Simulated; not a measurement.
# Calculated records

```json
{"subject": "Be3CoN: relaxing a made-up structure", "lattice_ang": [[3.449, -0.0, 0.0], [-0.0, 3.449, -0.0], [0.0, -0.0, 3.449]], "atoms": [["Co", 0.5, 0.5, 0.5], ["N", 0.0, 0.0, 1.0], ["Be", 0.0, 1.0, 0.5], ["Be", 0.0, 0.5, 0.0], ["Be", 0.5, 0.0, 0.0]], "method": "DFT, PBE, plane-wave PAW, files of the set soft_1, scalar-relativistic, ferromagnetic start, cell and ions relaxed at zero pressure; PAW set soft_1 (and 1 further level or step)", "program": "unnamed code", "settings_of_one_run": "cutoff 420 eV, 7×7×7 k-mesh, Fermi-Dirac occupations, smearing width 0.05 eV, collinear spin, PAW set soft 1, starting moments 2 0 0 0 0 μB", "cost": "2 runs, 7.6 s in all on 4 threads of Intel Xeon Platinum 8488C (Sapphire Rapids), shared host (the runs of this entry)", "notes": "The run is spin-polarised, with a total moment of 0.20 μB a cell (absolute 0.51). The program’s warnings: seeded moment not kept. Bands cross the Fermi level, so it is a metal or semimetal at this level.", "results": {"space_group_relaxed": "Pm-3m", "conventional_cell": "a = 3.449, b = 3.449, c = 3.449 Å; α = 90.0°, β = 90.0°, γ = 90.0°", "volume_per_atom": "8.21 Å³ (guess 9.41)", "total_moment": "0.20 μB in the cell of 5 atoms"}}
```

[Logs are printed without paths, hosts, clocks, repeated set-up lines and the standing remarks that a program may print on its own settings, such as how far it seeks lower states.]

[Hosts, paths, dates, database ids (printed as entryN), source tags and the programs' standing remarks are cut or masked in the printed files.]
